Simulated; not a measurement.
# Magnetic state of 1 ML Cr on Ru(0001), fcc site, 1 substrate layers from several starts, part 2 of 2

Does 1 ML Cr on Ru(0001), fcc site, 1 substrate layers prefer parallel or opposed moments?

Plane-wave spin-polarised DFT; first run at PBE; each input names its own settings.

So far: Set-up; Coarse relaxation; Relaxation; Run 1 (ferro +).

## 4. Run 1 (ferro +) (continued)

Level of this step: PBE; plane-wave spin-polarised DFT, collinear, PAW, self-consistent single point; PAW set soft_1.

The site moment vanishes on all atoms.

The run ends non-magnetic by the rule used here (no moment over 0.15 μB; the largest is 0.000).

## 5. Start 2: antiferro q=(0,1/2,0) +−

Wavevectors q are in fractions of the reciprocal vectors of the first cell as typed.

Opposed moments come next; the k mesh has the same density, so that energies compare.

This order needs a doubled cell of 4 atoms.

The input, input.yaml:

```yaml
crystal:
  lattice:
    - [2.70580027, 0.0, 0.0]
    - [-2.70580026, 4.68658354, 0.0]
    - [0.0, 0.0, 16.119366]
  atoms:
    - { symbol: Ru, position: [0.0, 0.0, 0.44191927] }
    - { symbol: Ru, position: [0.0, 0.5, 0.44191927] }
    - { symbol: Cr, position: [0.66666667, 0.166666665, 0.55808073], spin: 2.5 }
    - { symbol: Cr, position: [0.66666667, 0.666666665, 0.55808073], spin: -2.5 }
magnetization:
  spin_polarized: true
kpoints:
  mp_grid: { grid: [14, 7, 1] }
hamiltonian:
  xc: pbe
  pseudopotentials: { kind: paw, paw: { folder: soft_1 } }
scf:
  occupations: { method: fermi_dirac, width: 0.05 }
checkpoint:
  write: ground.run
  compress: false
  write_wavefunctions: false
  write_every: 100000
output:
  write_density: true
  write_potential: true
  elf: true
  volumetric_format: npy
```

The run is started by

```bash
$ dft run input.yaml --threads 4 --pin off --max-ram 8192MiB --backend cpu --events-out ev --progress --plain --runs-dir out
```

Numbers of over 12 decimals in the logs are rounded to 6 here.

Output:

```text
[...]
Crystal: 4 atoms, lattice volume = 204.409 Å³
Basis set: ecut = 420 eV, 3995 PW (Γ)
Bands: 39, of which v1, the nominal top of the filled ones, is band 30 counted from 1 (29 counted from 0)
Symmetry: 2 space group operations
[...]
k-points: 32 of 98 (time reversal used)
[...]
Starting moments: Σ|m| = 5 μB on 2 of 4 sites
Starting magnetic order: antiferromagnet; a translation exchanges its spin sublattices: spin-degenerate at every k-point
[...]
SCF iter   1: F=—  HF=-18513.956804 eV  |F-HF|=—  |Δ(HF+E_count)|=         —  Δρ=5.41e-2 (↑5.41e-2 ↓5.41e-2)  dr2=1.64e1  dr2_m=2.54e0  M=0.000 μB ∫|m|=2.283 μB  β_m=0.30  ethr=3.10e-3  ⟨swp⟩=9.5  Hψ=6010  notcnv=0  defer=1
[...]
SCF iter  13: F=-18508.774983 eV  HF=-18508.774983 eV  |F-HF|=7.46e-8  |Δ(HF+E_count)|=   3.57e-8  Δρ=2.20e-6 (↑2.20e-6 ↓2.20e-6)  dr2=9.83e-8  dr2_m=8.34e-10  M=0.000 μB ∫|m|=3.768 μB  ethr=1.67e-10  ⟨swp⟩=8.9  Hψ=4404  notcnv=0
SCF 1 converged in 13 iterations: F = -18508.774983 eV  dr2 = 9.83e-8
[...]
the translation (0, 0.5, 0) carries every atom to within crystal.symmetry.tolerance of an atom of its element with the starting moment reversed, but both spin channels are solved: the run starts from a saved state that isn't shown to keep it, or this solve from the single point that its walk made first
[...]
SCF iter   3: F=—  HF=-18508.779633 eV  |F-HF|=—  |Δ(HF+E_count)|=   2.59e-1  Δρ=2.30e-3 (↑2.30e-3 ↓2.30e-3)  dr2=1.44e-1  dr2_m=3.32e-4  M=0.000 μB ∫|m|=3.779 μB  ethr=1.67e-6  ⟨swp⟩=1.0  Hψ=8600  notcnv=0
an SCF towards the filling of the open d shells in which the orbitals that avoid the neighbouring atoms hold both spins ahead of the others, with the run's symmetry operations kept and the antiferromagnet's anti-translation given up, reached no lower state that the run goes on to. This is no proof of a minimum
WARN: The output density's exchange-correlation potential varies sharply where the density is thin. Do not read a vacuum level from v_tot or v_xc, or from such a field of the output density. On a cell that repeats whose density bears no net charge and no dipole along the vacuum's axis use v_es (v_loc + v_h of the components); under efield.dipole_correction with no amplitude use v_es + v_field, which holds any externa [...]
SCF converged after 13 iterations
Magnetization: 0.0000 μB (30.0000 up, 30.0000 down)
Absolute magnetization: 3.7846 μB (∫|ρ↑−ρ↓|, with the PAW one-centre terms)
[...]
Per-site moments (μB) at R_I (Å): [(0.014731, 1.005901), (-0.014731, 1.005901), (1.525535, 1.005901), (-1.525535, 1.005901)]
Free energy (F): -18508.774983 eV
[...]
Internal energy: -18508.732983 eV  (E = F + TS)
E sigma→0 (E₀):  -18508.753983 eV
Entropy (-TS):   -0.042000 eV (-10.500 meV/atom)
Fermi energy:    1.886248 eV
[...]
--- Band table (eV; the first three rows and the last of 64) ---
  k-point 0 ↑: bands = [... 26 lower, 0.9077, 1.0551, 1.2505, 2.0247, 2.4373, 2.7622, 2.8609, 3.3439, ... 5 higher]
  k-point 1 ↑: bands = [... 26 lower, 0.9416, 1.1219, 1.3755, 1.8427, 2.4175, 2.5375, 2.6562, 3.0610, ... 5 higher]
  k-point 2 ↑: bands = [... 26 lower, 1.0271, 1.0507, 1.2881, 1.5284, 2.0413, 2.1994, 2.3569, 2.8076, ... 5 higher]
  k-point 31 ↓: bands = [... 26 lower, 1.1615, 1.1794, 1.3305, 1.5781, 2.7243, 3.0197, 3.4692, 3.5158, ... 5 higher]
```

Elapsed: 27 s, on 4 threads of Arm Neoverse V2, shared host; peak memory 1.3 GiB; 1.7 min of CPU time.

Site moment by atom:

| atom | site moment (μB) |
| --- | --- |
| Ru1 | 0.01 |
| Ru2 | -0.01 |
| Cr3 | 1.53 |
| Cr4 | -1.53 |

The run ends antiferromagnetic, with moments up to 1.53 μB, 16.6 meV an atom below the first run in free energy.

## 6. Ranking

Lowest of the starts tried; no proof of the ground state; «order kept» is no where a typed moment turned over or fell under 0.15 μB. Ranking, by row:

| typed order | final state | order kept | energy over the lowest (meV an atom) | energy (meV a magnetic atom) | largest moment (μB) | net moment (μB a cell) | atoms |
| --- | --- | --- | --- | --- | --- | --- | --- |
| antiferro q=(0,1/2,0) +- | antiferromagnetic | yes | 0 | 0 | 1.526 | 0 | 4 |
| ferro + | non-magnetic | no | 16.61 | 33.22 | 0 | 0 | 2 |

## 7. Summary of results

| Property | Result |
| --- | --- |
| lowest state found | antiferromagnetic (typed antiferro q=(0,1/2,0) +−) |
| largest site moment in that state | 1.53 μB |
| net moment a cell in that state | 0 μB |
| next state | non-magnetic, 33.2 meV a magnetic atom higher |

In words: Of the runs that finished, the antiferromagnetic state from the start «antiferro q=(0,1/2,0) +−» lies lowest, with moments up to 1.53 μB, 33 meV a magnetic atom below the next, a non-magnetic state. That difference is the free energy gained by forming the moments at this smearing; at zero width it is larger. 1 of 2 starts lost or turned typed moments, so their energies belong to the state reached, not the one typed. A coupling run on the lowest state with moments reads a negative rotation (-6.9 meV a cell at q = (0.33, -0.33, 0.00) of its cell, a point of a coarse mesh), so another order, collinear or not, may lie lower; for orders in the ranking the self-consistent energies outweigh this reading.

**Limits.** Only free energies at a smearing of 0.05 eV are compared; with states at the Fermi level the differences shift at zero width. Only the starts of this study were tried, which is no proof of the ground state: further patterns and wavevectors are not in the ranking.

[Logs and program files are shortened in this print: banners, set-up blocks, solver, clock and traceback lines can be left out without a mark of their own.]

[Logs are printed without paths, hosts, clocks, repeated set-up lines and the standing remarks that a program may print on its own settings, such as how far it seeks lower states.]

[Hosts, paths, dates, database ids (printed as entryN), source tags and the programs' standing remarks are cut or masked in the printed files.]

[Where a cell is said to come from a database of computed structures, the database is the Materials Project.]
